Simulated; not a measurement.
# Tunnelling decay and corrugation (ordered overlayer): Ni(110)-(2x1)-Li, hollow site; Au(100)-(3x1)-C, top site; and others

A simple barrier model says that the current falls as exp(−2κz) with κ = 0.512 √φ (Å⁻¹, φ in eV). How well does that hold over real surfaces, and how fast does atomic contrast fade as the tip draws back?

Set-up. Plane waves with PAW datasets (the program's set soft_2), functional as listed; relaxed slabs, Tersoff-Hamann images of the filled states within the window listed under the Fermi level. κ is fitted to the planar mean between 3 and 5 Å over the top atom; the model's barrier is the work function plus half the window. A setpoint is the mean density at the height named.

Results:

```
                         surface  functional  work function (eV)  window (eV)  κ, model (Å⁻¹)  κ, fitted (Å⁻¹)  near setpoint (Å): corrugation (Å)  far setpoint (Å): corrugation (Å)
   Ni(110)-(2x1)-Li, hollow site         PBE                2.79         0.20            0.87             0.87                            3: 0.304                         4.5: 0.141
   W(100)-p(2x2)-Li, hollow site  PBE-D3(BJ)                3.63         0.20            0.99             1.03                          2.5: 0.189                           4: 0.164
    Ru(0001)-c(4x2)-Co, fcc site         PBE                3.85         0.20            1.02             1.13                          2.5: 1.180                           4: 0.681
Cu(110)-(1x2)-H, longbridge site         PBE                4.19         0.30            1.07             1.25                            3: 0.551                           5: 0.487
    W(100)-(2x1)-Te, hollow site  PBE-D3(BJ)                4.20         0.20            1.06             1.15                          2.5: 1.265                           4: 1.099
   Al(100)-(3x1)-Cu, hollow site      r2SCAN                4.29         0.20            1.07             1.24                          2.5: 0.960                           4: 0.939
   Ta(110)-(2x2)-Te, hollow site         LDA                4.90         0.40            1.16             1.29                          2.5: 1.290                           4: 1.048
Rh(110)-(1x3)-N, longbridge site  PBE-D3(BJ)                5.13         0.50            1.19             1.29                          2.5: 0.591                           4: 0.321
     Pt(111)-c(4x2)-Cl, fcc site         PBE                5.62         0.20            1.23             1.37                          2.5: 1.275                           4: 0.852
       Au(100)-(3x1)-C, top site  PBE-D3(BJ)                5.80         0.40            1.25             1.40                            3: 1.610                           5: 1.361
```

**Answer.** The fitted κ is 1.00 to 1.17 times the model's, and larger in 9 of 10. Momentum along the surface adds to κ² and raises it, while a barrier that has not reached its full height this near the surface lowers it. Worked for Ni(110)-(2x1)-Li, hollow site: 0.512 × √(2.79 + 0.10) = 0.87 Å⁻¹; with the fitted 0.87 Å⁻¹ the current falls by exp(2 × 0.87) = 5.7 per Å. Where it is still over 0.005 Å at the far setpoint (10 rows), the corrugation falls by a factor of 1.0 to 1.7 per Å.

Caveats: The model has an s-wave tip and no forces between tip and sample. Semilocal potentials reach the vacuum level too fast, without an image tail. The surfaces are built from prototypes and need not be the stable ones; functionals, windows and heights differ between rows (the narrowest window from 0.2 eV on is taken, and runs with charge in the vacuum are left out), and rows with Cr, Mn, Fe, Co, Ni or Gd rest on one magnetic start or none. The table is a selection: not every member that was run is listed.

Wall times in the study that this comes from, which may hold more runs than are used here, on shared hosts:

| run | level | formula | atoms | k-mesh | cutoff | hardware | wall time |
| --- | --- | --- | --- | --- | --- | --- | --- |
| relaxation of atoms | PBE, spin-polarised | LiNi10 | 11 | 8×6×1 | 420 eV | 4 threads of Intel Xeon Platinum 8488C (Sapphire Rapids) | 4.5 min |
| SCF and DOS | PBE, spin-polarised | LiNi10 | 11 | 18×12×1 | 420 eV | 4 threads of Intel Xeon Platinum 8488C (Sapphire Rapids) | 6.2 min |
| SCF | LDA, spin-polarised | LiNi10 | 11 | 18×12×1 | 420 eV | 4 threads of Intel Xeon Platinum 8488C (Sapphire Rapids) | 6.4 min |
| SCF | RPBE, spin-polarised | LiNi10 | 11 | 18×12×1 | 420 eV | 4 threads of Intel Xeon Platinum 8488C (Sapphire Rapids) | 5.5 min |
| relaxation of atoms | PBE-D3(BJ) | LiW20 | 21 | 5×5×1 | 420 eV | 4 threads of Intel Xeon Platinum 8259CL at 2.50GHz (Skylake/Cascade Lake) | 6.6 min |
| SCF and DOS | PBE-D3(BJ) | LiW20 | 21 | 10×10×1 | 420 eV | 4 threads of Intel Xeon Platinum 8259CL at 2.50GHz (Skylake/Cascade Lake) | 6.5 min |
| SCF | RPBE | LiW20 | 21 | 10×10×1 | 420 eV | 4 threads of Intel Xeon Platinum 8259CL at 2.50GHz (Skylake/Cascade Lake) | 4 min |
| SCF | r2SCAN | LiW20 | 21 | 10×10×1 | 500 eV | 4 threads of Intel Xeon Platinum 8259CL at 2.50GHz (Skylake/Cascade Lake) | 8.4 min |
| relaxation of atoms | PBE, spin-polarised | CoRu16 | 17 | 5×6×1 | 420 eV | 4 threads of Arm Neoverse V2 | 19 min |
| SCF and DOS | PBE, spin-polarised | CoRu16 | 17 | 12×14×1 | 420 eV | 4 threads of Arm Neoverse V2 | 31 min |
| relaxation of atoms | PBE | Cu10H | 11 | 4×11×1 | 420 eV | 4 threads of AMD EPYC 9B45 (Zen 5) | 44 s |
| SCF and DOS | PBE | Cu10H | 11 | 8×24×1 | 600 eV | 4 threads of AMD EPYC 9B45 (Zen 5) | 79 s |
| relaxation of atoms | PBE-D3(BJ) | TeW10 | 11 | 5×9×1 | 420 eV | 4 threads of Intel Xeon 6975P-C (Granite Rapids) | 67 s |
| SCF and DOS | PBE-D3(BJ) | TeW10 | 11 | 10×20×1 | 420 eV | 4 threads of Intel Xeon 6975P-C (Granite Rapids) | 1.9 min |
| relaxation of atoms | r2SCAN | Al12Cu | 13 | 4×10×1 | 500 eV | 4 threads of Arm Neoverse N1 | 4.8 min |
| SCF and DOS | r2SCAN | Al12Cu | 13 | 8×20×1 | 500 eV | 4 threads of Arm Neoverse N1 | 5.5 min |
| relaxation of atoms | LDA | Ta16Te | 17 | 5×5×1 | 420 eV | 4 threads of Arm Neoverse V1 | 5.5 min |
| SCF and DOS | LDA | Ta16Te | 17 | 12×12×1 | 420 eV | 4 threads of Arm Neoverse V1 | 4.7 min |
| SCF | r2SCAN | Ta16Te | 17 | 12×12×1 | 500 eV | 4 threads of Arm Neoverse V1 | 7.6 min |
| SCF | RPBE | Ta16Te | 17 | 12×12×1 | 420 eV | 4 threads of Arm Neoverse V1 | 4.5 min |
| relaxation of atoms | PBE-D3(BJ) | Rh15N | 16 | 3×10×1 | 420 eV | 4 threads of AMD EPYC 7R13 (Zen 3) | 3.9 min |
| SCF and DOS | PBE-D3(BJ) | Rh15N | 16 | 6×22×1 | 420 eV | 4 threads of AMD EPYC 7R13 (Zen 3) | 4.9 min |
| SCF | RPBE | Rh15N | 16 | 6×22×1 | 420 eV | 4 threads of AMD EPYC 7R13 (Zen 3) | 3.1 min |
| SCF | LDA | Rh15N | 16 | 6×22×1 | 420 eV | 4 threads of AMD EPYC 7R13 (Zen 3) | 3.2 min |
| relaxation of atoms | PBE | Pt16Cl | 17 | 5×6×1 | 420 eV | 4 threads of Intel Xeon Platinum 8488C (Sapphire Rapids) | 8.3 min |
| SCF and DOS | PBE | Pt16Cl | 17 | 12×12×1 | 420 eV | 4 threads of Intel Xeon Platinum 8488C (Sapphire Rapids) | 3.8 min |
| relaxation of atoms | PBE-D3(BJ) | Au12C | 13 | 4×10×1 | 420 eV | 4 threads of Arm Neoverse V2 | 3.8 min |
| SCF and DOS | PBE-D3(BJ) | Au12C | 13 | 8×20×1 | 420 eV | 4 threads of Arm Neoverse V2 | 3.5 min |
| SCF | RPBE | Au12C | 13 | 8×20×1 | 420 eV | 4 threads of Arm Neoverse V2 | 3.2 min |
| SCF | r2SCAN | Au12C | 13 | 8×20×1 | 500 eV | 4 threads of Arm Neoverse V2 | 8.1 min |

[Logs are printed without paths, hosts, clocks, repeated set-up lines and the standing remarks that a program may print on its own settings, such as how far it seeks lower states.]
